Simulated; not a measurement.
# Simulated STM of Cr monolayer on V(100), started antiferromagnetic, part 3 of 4

Wanted: filled- and empty-state images of Cr monolayer on V(100), started antiferromagnetic.

Plane-wave DFT, PBE, built-in PAW (the session's first sound run).

So far, work function, upper face (eV): step 2 (relaxation) 3.94.

In doubt: warnings of the run leave room for a lower electronic state, so energies may not be the lowest and differences between runs may mislead.

## 3. Images and spectra (continued)

Level of this step: plane-wave DFT, PBE, built-in PAW; Tersoff-Hamann images.

The local density of states 4 A over the top atom by energy, zero at the Fermi level; values in e/(Å³ eV):

```csv
energy (eV),mean over the cell,over the first top atom,over the second top atom,over Cr (atom 11),over V (atom 9)
-1.90,4.7e-6,3.4e-6,3.4e-6,3.4e-6,5.8e-6
-1.70,8.0e-6,5.2e-6,5.2e-6,5.2e-6,1.1e-5
-1.50,1.0e-5,9.7e-6,9.7e-6,9.7e-6,1.0e-5
-1.30,1.2e-5,1.3e-5,1.3e-5,1.3e-5,1.1e-5
-1.10,2.8e-5,2.6e-5,2.6e-5,2.6e-5,2.9e-5
-0.90,2.3e-5,2.1e-5,2.1e-5,2.1e-5,2.5e-5
-0.70,6.1e-5,6.0e-5,6.0e-5,6.0e-5,6.2e-5
-0.50,8.5e-5,8.3e-5,8.3e-5,8.3e-5,8.7e-5
-0.30,1.2e-4,1.2e-4,1.2e-4,1.2e-4,1.2e-4
-0.10,1.5e-4,1.5e-4,1.5e-4,1.5e-4,1.5e-4
-0.05,8.0e-5,7.8e-5,7.8e-5,7.8e-5,8.2e-5
0.05,7.1e-5,7.0e-5,7.0e-5,7.0e-5,7.2e-5
0.10,9.4e-5,9.4e-5,9.4e-5,9.4e-5,9.4e-5
0.30,1.4e-4,1.4e-4,1.4e-4,1.4e-4,1.4e-4
0.50,2.6e-4,2.7e-4,2.7e-4,2.7e-4,2.4e-4
0.70,2.3e-4,2.5e-4,2.5e-4,2.5e-4,2.1e-4
0.90,1.1e-4,1.3e-4,1.3e-4,1.3e-4,9.8e-5
1.10,1.9e-4,2.0e-4,2.0e-4,2.0e-4,1.7e-4
1.30,3.4e-4,3.6e-4,3.6e-4,3.6e-4,3.2e-4
1.50,2.9e-4,3.2e-4,3.2e-4,3.2e-4,2.7e-4
1.70,2.1e-4,2.3e-4,2.3e-4,2.3e-4,2.0e-4
1.90,3.2e-4,3.5e-4,3.5e-4,3.5e-4,2.8e-4
```

Table of spin polarisation of the vacuum states at 4 A by energy, zero at the Fermi level:

```csv
energy (eV),mean over the cell,over the first top atom,over the second top atom,over Cr (atom 11),over V (atom 9)
-1.90,-1.5e-6,-0.352,0.352,-0.352,-8.9e-7
-1.70,4.1e-6,-0.262,0.262,-0.262,1.2e-6
-1.50,1.0e-5,0.251,-0.251,0.251,9.3e-6
-1.30,1.2e-5,0.438,-0.438,0.438,1.2e-5
-1.10,-8.5e-6,0.269,-0.269,0.269,-5.7e-6
-0.90,5.0e-6,0.166,-0.166,0.166,3.5e-6
-0.70,8.6e-6,0.0167,-0.0166,0.0167,8.5e-6
-0.50,4.2e-6,-0.0160,0.0160,-0.0160,4.1e-6
-0.30,1.2e-5,0.126,-0.126,0.126,1.2e-5
-0.10,-1.4e-5,0.163,-0.163,0.163,-1.3e-5
-0.05,-3.3e-5,0.231,-0.231,0.231,-3.1e-5
0.05,4.8e-6,0.175,-0.175,0.175,3.6e-6
0.10,3.3e-5,0.262,-0.261,0.262,3.2e-5
0.30,6.0e-5,0.351,-0.351,0.351,5.4e-5
0.50,-2.4e-5,0.443,-0.443,0.443,-2.4e-5
0.70,-1.0e-5,0.504,-0.504,0.504,-1.2e-5
0.90,-2.2e-5,0.578,-0.578,0.578,-2.2e-5
1.10,2.6e-5,-0.00710,0.00714,-0.00710,2.7e-5
1.30,2.6e-5,-0.335,0.335,-0.335,2.4e-5
1.50,-4.5e-5,-0.430,0.430,-0.430,-4.6e-5
1.70,-1.4e-5,-0.375,0.375,-0.375,-1.5e-5
1.90,-5.5e-6,-0.314,0.314,-0.314,-6.2e-6
```

States from -0.1 to 0 eV. The planar mean of the window's density by height over the top atom:

```csv
height over the top atom (Å),planar mean of the window's density (e/Å³)
1.50,0.00108
1.75,6.8e-4
2.00,4.2e-4
2.25,2.6e-4
2.50,1.6e-4
2.75,9.6e-5
3.00,5.9e-5
3.25,3.6e-5
3.50,2.2e-5
3.75,1.3e-5
4.00,8.0e-6
4.25,4.8e-6
4.50,2.9e-6
4.75,1.7e-6
5.00,1.0e-6
5.25,6.2e-7
5.50,3.7e-7
5.75,2.2e-7
6.00,1.3e-7
6.25,7.8e-8
6.50,4.7e-8
6.75,2.8e-8
7.00,1.7e-8
```

Projected DOS per atom over height of the atomic layer and energy from the Fermi level. Layers: V2 V2 V2 V2 V2 Cr2 from below.

Ten even steps from '0' (0.10 states/eV) to '9' (4.64 states/eV), each cell a mean:
```
345543
532322
421022
210112
411225
922224
311213
423324
333323
344322
432333
221237
111112
333223
122223
011222
011110
000000
000000
000000
000000
000000
```
Columns: height of the atomic layer (Å) from 8.5 to 15.7 (not evenly spaced); rows upwards: energy from the Fermi level (eV) from -4.97 to 2.03.

Site moment by atom:

```csv
atom,site moment (μB)
V1,0.00
V2,0.00
V3,-0.08
V4,0.08
V5,0.00
V6,0.00
V7,-0.16
V8,0.16
V9,0.00
V10,0.00
Cr11,1.81
Cr12,-1.81
```

Spin density in the ca plane at fractional y = 0.000, with atoms of V and Cr within 0.2 Å of it.

Ten even steps from '0' (-0.2 e/Å³) to '9' (2.4 e/Å³), each cell a mean:
```
00000000000000000000012673100000000000000000
00000000000000000000001221000000000000000000
00000000000000000000000000000000000000000000
00000000000000000000000000000000000000000000
00000000000000000000000000000000000000000000
00000000000000000000000000000000000000000000
00000000000000000000000000000000000000000000
00000000000000000000000000000000000000000000
00000000000000000000001111000000000000000000
00000000000000000000001342100000000000000000
00000000000000000000013894100000000000000000
```
Columns run along c (16.0 Å, from fractional 0.29 to 0.94 of the cell), rows up along a (4.3 Å). Atoms in or near the plane, at fractional coordinates: V at (0.35, 0.50), V at (0.41, 0.00), V at (0.47, 0.50), V at (0.53, 0.00), V at (0.59, 0.50), Cr at (0.64, 0.00).

Band density in the ca plane at fractional y = 0.000, with atoms of V and Cr within 0.2 Å of it.

Ten steps, logarithmic in the rise over the least value, from '0' (0.00 Å⁻³) to '9' (0.15 Å⁻³), each cell a mean:
```
11111136764233478741125896311000000000000000
11112234443323456542124675311000000000000000
22233332223333333333234443211000000000000000
23456532123555433335554433211000000000000000
34578852113786432236875332211000000000000000
34689863103787332226885232211000000000000000
23567642113666433236765332211000000000000000
22345432223344333333344443211000000000000000
12222333333333344432224554211000000000000000
11111235664323467642125886311000000000000000
11111127873233379841026996311000000000000000
```
Columns run along c (16.0 Å, from fractional 0.29 to 0.94 of the cell), rows up along a (4.3 Å). Atoms in or near the plane, at fractional coordinates: V at (0.35, 0.50), V at (0.41, 0.00), V at (0.47, 0.50), V at (0.53, 0.00), V at (0.59, 0.50), Cr at (0.64, 0.00).

Band density in the ca plane at fractional y = 0.000, with atoms of V and Cr within 0.2 Å of it.

Values in units of 1e-1 Å⁻³, 6 rows by 16 columns, each cell a mean:
```
0.1 0.1 0.9 1.4 0.3 1.4 1.7 0.2 2.7 1.0 0.1 0.0 0.0 0.0 0.0 0.0
0.2 0.5 0.4 0.4 0.6 0.5 0.4 0.4 0.4 0.2 0.1 0.0 0.0 0.0 0.0 0.0
0.6 4.7 1.3 0.4 3.5 0.5 0.3 2.9 0.5 0.1 0.0 0.0 0.0 0.0 0.0 0.0
0.5 3.0 0.9 0.4 2.5 0.5 0.3 2.0 0.5 0.1 0.0 0.0 0.0 0.0 0.0 0.0
0.1 0.3 0.4 0.5 0.4 0.6 0.5 0.3 0.6 0.3 0.1 0.0 0.0 0.0 0.0 0.0
0.1 0.1 1.2 1.9 0.3 1.8 2.4 0.2 4.1 1.5 0.1 0.0 0.0 0.0 0.0 0.0
```
Columns run along c (16.0 Å, from fractional 0.29 to 0.94 of the cell), rows up along a (4.3 Å). Atoms in or near the plane, at fractional coordinates: V at (0.35, 0.50), V at (0.41, 0.00), V at (0.47, 0.50), V at (0.53, 0.00), V at (0.59, 0.50), Cr at (0.64, 0.00).

By hand: a state at energy E under a flat barrier decays with κ = 0.512 √(barrier in eV) Å⁻¹. For the window at +0.1 V the mean barrier is 3.95 − (+0.05) = 3.90 eV, so κ = 1.01 Å⁻¹ for states at the zone centre; the fit gives 1.01 Å⁻¹. The two agree.

Over the biases and setpoints the corrugation runs from 0.0018 to 0.17 Å.

## 4. A changed input

A run with a changed input: it repeats the earlier run that gave the images with kpoints.mp_grid.grid from [14, 14, 1] to [4, 4, 1]; its output block differs too.

The input, input.yaml:

```yaml
crystal:
  lattice:
    - [4.2709249584, 0.0, 0.0]
    - [0.0, 4.2709249584, 0.0]
    - [0.0, 0.0, 24.4670980392]
  atoms:
    - { symbol: V, position: [0.0, 0.5, 0.347405319] }
    - { symbol: V, position: [0.5, 0.0, 0.347405319] }
    - { symbol: V, position: [0.0, 0.0, 0.4091208522] }
    - { symbol: V, position: [0.5, 0.5, 0.4091208522] }
    - { symbol: V, position: [0.0, 0.5, 0.4674660091] }
    - { symbol: V, position: [0.5, 0.0, 0.4674660091] }
    - { symbol: V, position: [0.0, 0.0, 0.5295076302] }
    - { symbol: V, position: [0.5, 0.5, 0.5295076931] }
    - { symbol: V, position: [0.0, 0.5, 0.5914816978] }
    - { symbol: V, position: [0.5, 0.0, 0.5914816978] }
    - { symbol: Cr, position: [0.0, 0.0, 0.6419500122], spin: 3.0 }
    - { symbol: Cr, position: [0.5, 0.5, 0.6419499808], spin: -3.0 }
magnetization:
  spin_polarized: true
kpoints:
  mp_grid: { grid: [4, 4, 1] }
hamiltonian:
  xc: pbe
scf:
  occupations: { method: fermi_dirac, width: 0.05 }
  convergence: { dr2_threshold: 1.0e-09 }
  n_extra_bands: 25
efield:
  axis: 3
  dipole_correction: true
  ramp_position: 0.97
  ramp_width: 0.06
output:
  band_densities: [{ e_range: [-0.5, 0] }, { e_range: [0, 0.5] }]
  write_potential: true
  write_density: true
  volumetric_format: npy
```

On the command line:

```bash
$ dft run input.yaml --threads 4 --pin off --max-ram 6144MiB --backend cpu --events-out ev --progress --plain --runs-dir out
```

Numbers of over 12 decimals in the logs are rounded to 6 here.

The log of the run:

```text
[...]
Crystal: 12 atoms, lattice volume = 446.299 Å³
Basis set: ecut = 420 eV, 8665 PW (Γ)
Bands: 104, of which v1, the nominal top of the filled ones, is band 79 counted from 1 (78 counted from 0)
Symmetry: 8 space group operations
k-points: 6 of 16
[...]
Starting moments: Σ|m| = 6 μB on 2 of 12 sites
[...]
SCF iter   1: F=—  HF=-35879.475037 eV  |F-HF|=—  |Δ(HF+E_count)|=         —  Δρ=7.52e-2 (↑7.52e-2 ↓7.52e-2)  dr2=4.04e2  dr2_m=3.15e0  M=-0.000 μB ∫|m|=3.627 μB  β_m=0.30  ethr=3.10e-3  p=0.000 e·Å  D=2.33e-7 V/Å  ΔV_dip=-0.00 eV  dr2_dipole=1.77e-1  V_vac-E_F(+/−)=8.97/8.97 eV  ⟨swp⟩=9.9  Hψ=6281  notcnv=0  defer=2
[...]
SCF iter  22: F=-35873.063936 eV  HF=-35873.063936 eV  |F-HF|=5.17e-10  |Δ(HF+E_count)|=  9.60e-10  Δρ=3.17e-7 (↑3.17e-7 ↓2.92e-7)  dr2=7.28e-10  dr2_m=2.70e-10  M=-0.000 μB ∫|m|=5.282 μB  ethr=1.00e-12  p=-0.013 e·Å  D=-5.28e-3 V/Å  ΔV_dip=0.13 eV  dr2_dipole=6.89e-11  V_vac-E_F(+/−)=3.94/3.81 eV  ⟨swp⟩=14.9  Hψ=5826  notcnv=0
SCF 1 converged in 22 iterations: F = -35873.063936 eV  dr2 = 7.28e-10
[...]
Symmetry: 4 space group operations
k-points: 9 of 16
[...]
SCF iter  18: F=-35873.165090 eV  HF=-35873.165090 eV  |F-HF|=1.09e-10  |Δ(HF+E_count)|=  3.64e-11  Δρ=1.26e-9 (↑1.26e-9 ↓1.26e-9)  dr2=2.46e-14  dr2_m=1.98e-16  M=0.000 μB ∫|m|=9.224 μB  ethr=1.00e-12  p=-0.012 e·Å  D=-4.83e-3 V/Å  ΔV_dip=0.12 eV  dr2_dipole=4.80e-17  V_vac-E_F(+/−)=3.93/3.82 eV  ⟨swp⟩=1.0  Hψ=3825  notcnv=0
SCF 2 converged in 18 iterations: F = -35873.165090 eV  dr2 = 2.46e-14
[...]
SCF iter   2: F=-35873.165090 eV  HF=-35873.165090 eV  |F-HF|=7.28e-12  |Δ(HF+E_count)|=  1.09e-10  Δρ=8.80e-10 (↑8.66e-10 ↓8.80e-10)  dr2=1.30e-14  dr2_m=4.39e-17  M=0.000 μB ∫|m|=9.224 μB  ethr=1.00e-12  p=-0.012 e·Å  D=-4.83e-3 V/Å  ΔV_dip=0.12 eV  dr2_dipole=4.25e-17  V_vac-E_F(+/−)=3.93/3.82 eV  ⟨swp⟩=20.1  Hψ=6033  notcnv=0
SCF 3 converged in 2 iterations: F = -35873.165090 eV  dr2 = 1.30e-14
[...]
SCF iter   4: F=—  HF=-35873.395909 eV  |F-HF|=—  |Δ(HF+E_count)|=   4.68e-3  Δρ=1.34e-3 (↑1.34e-3 ↓1.14e-3)  dr2=2.14e-1  dr2_m=1.03e-3  M=2.882 μB ∫|m|=10.499 μB  ethr=6.33e-7  p=0.015 e·Å  D=6.07e-3 V/Å  ΔV_dip=-0.15 eV  dr2_dipole=7.43e-2  V_vac-E_F(+/−)=3.70/3.85 eV  ⟨swp⟩=1.0  Hψ=6076  notcnv=0
this SCF's setup event announced max_iter 4: a cap that the engine derives, which gives way to 158 iterations because this look along open shells stands lower than the state that it set out from. From here on the SCF can send more iterations than it announced.
SCF iter   5: F=—  HF=-35873.393208 eV  |F-HF|=—  |Δ(HF+E_count)|=   2.70e-3  Δρ=2.91e-4 (↑2.91e-4 ↓2.15e-4)  dr2=6.57e-3  dr2_m=1.31e-5  M=2.870 μB ∫|m|=10.529 μB  ethr=6.33e-7  p=0.014 e·Å  D=5.79e-3 V/Å  ΔV_dip=-0.14 eV  dr2_dipole=1.73e-3  V_vac-E_F(+/−)=3.68/3.82 eV  ⟨swp⟩=1.0  Hψ=4809  notcnv=0
[...]
SCF iter  15: F=-35873.393088 eV  HF=-35873.393088 eV  |F-HF|=3.27e-10  |Δ(HF+E_count)|=  7.28e-12  Δρ=3.92e-8 (↑3.92e-8 ↓3.16e-8)  dr2=2.93e-10  dr2_m=8.11e-13  M=2.877 μB ∫|m|=10.532 μB  ethr=1.00e-12  p=0.015 e·Å  D=5.91e-3 V/Å  ΔV_dip=-0.14 eV  dr2_dipole=1.12e-10  V_vac-E_F(+/−)=3.68/3.82 eV  ⟨swp⟩=1.0  Hψ=3816  notcnv=0
SCF 4 converged in 15 iterations: F = -35873.393088 eV  dr2 = 2.93e-10
[...]
SCF converged after 2 iterations
Stability not told: the SCF's own minimisation came to no verdict on its close; the lowest value that the minimisation read is 1.1e-1 (residual 5.1e-2): no lower mode is shown, and none is ruled out
Magnetization: 0.0000 μB (79.0000 up, 79.0000 down)
Absolute magnetization: 9.2892 μB (∫|ρ↑−ρ↓|, with the PAW one-centre terms)
[...]
Per-site moments (μB) at R_I (Å): [(-1.476809, 1.078851), (1.476809, 1.078851), (-0.095299, 1.059576), (0.095299, 1.059576), (0.223173, 1.059576), (-0.223172, 1.059576), (-0.120077, 1.080360), (0.120077, 1.080359), (0.019019, 1.017543), (-0.019018, 1.017543), (1.838691, 1.017543), (-1.838666, 1.017543)]
Free energy (F): -35873.165090 eV
[...]
Internal energy: -35872.990266 eV  (E = F + TS)
E sigma→0 (E₀):  -35873.077678 eV
Entropy (-TS):   -0.174823 eV (-14.569 meV/atom)
Fermi energy:    3.680764 eV
Dipole field:    D = -0.004828 V/Å  (p = -0.011907 e·Å, saw-weighted, corrected)
Work function:   Φ+ = 3.9344 eV   Φ− = 3.8163 eV
[...]
--- Band table (eV; the first three rows and the last of 18) ---
  k-point 0 ↑: bands = [... 75 lower, 3.6465, 3.6690, 3.9809, 3.9874, 4.0009, 4.0764, 4.1068, 4.2008, ... 21 higher]
  k-point 1 ↑: bands = [... 75 lower, 3.3888, 3.5664, 3.5790, 3.7238, 3.7278, 3.8655, 4.0951, 4.1032, ... 21 higher]
  k-point 2 ↑: bands = [... 75 lower, 2.9914, 3.1019, 3.1758, 3.2867, 3.3175, 3.6381, 3.9166, 3.9441, ... 21 higher]
  k-point 8 ↓: bands = [... 75 lower, 3.3817, 3.6911, 3.7464, 3.8505, 3.9761, 4.0388, 4.1021, 4.2042, ... 21 higher]
--- Band densities, each state counted as filled ---
  window                                       electrons  max residual (eV)  cut levels
  e_range: [-0.5, 0]                 4.625000 + 4.625000             2.0e-6           0
  e_range: [0, 0.5]                  4.125000 + 4.125000             1.6e-6           0
```

Wall time 6.2 min (4 threads of Intel Xeon Platinum 8488C (Sapphire Rapids), shared host); peak memory 2.3 GiB.

```csv
quantity,this run,earlier run,difference
"work function, upper face (eV)",3.934,3.952,-0.017
"work function, lower face (eV)",3.816,3.859,-0.042
dipole along the normal (e·Å),-0.01191,-0.009372,-0.0025
decay constant at -0.5 V (Å⁻¹),1.003,1.002,3.6e-4
"corrugation at -0.5 V, setpoint from 3 Å (Å)",0.05958,0.01910,0.040
"corrugation at -0.5 V, setpoint from 3 Å, polarised tip (Å)",0.09064,0.09179,-0.0012
decay constant at +0.5 V (Å⁻¹),1.010,1.004,0.0057
"corrugation at +0.5 V, setpoint from 3 Å (Å)",0.09193,0.05667,0.035
```

What moves beyond 0.01 in its unit (for the dipole 0.5 % and 5e-5 e·Å, for corrugations under 0.1 Å a tenth of their size): dipole along the normal (-0.00254 e·Å), corrugation at -0.5 V, setpoint from 3 Å (+0.0405 Å), corrugation at +0.5 V, setpoint from 3 Å (+0.0353 Å), work function, lower face (-0.0424 eV) and work function, upper face (-0.0172 eV).

The change shows in the results, which are not taken further.

(Continued in part 4 of 4.)

[Logs are printed without paths, hosts, clocks, repeated set-up lines and the standing remarks that a program may print on its own settings, such as how far it seeks lower states.]

[Hosts, paths, dates, database ids (printed as entryN), source tags and the programs' standing remarks are cut or masked in the printed files.]
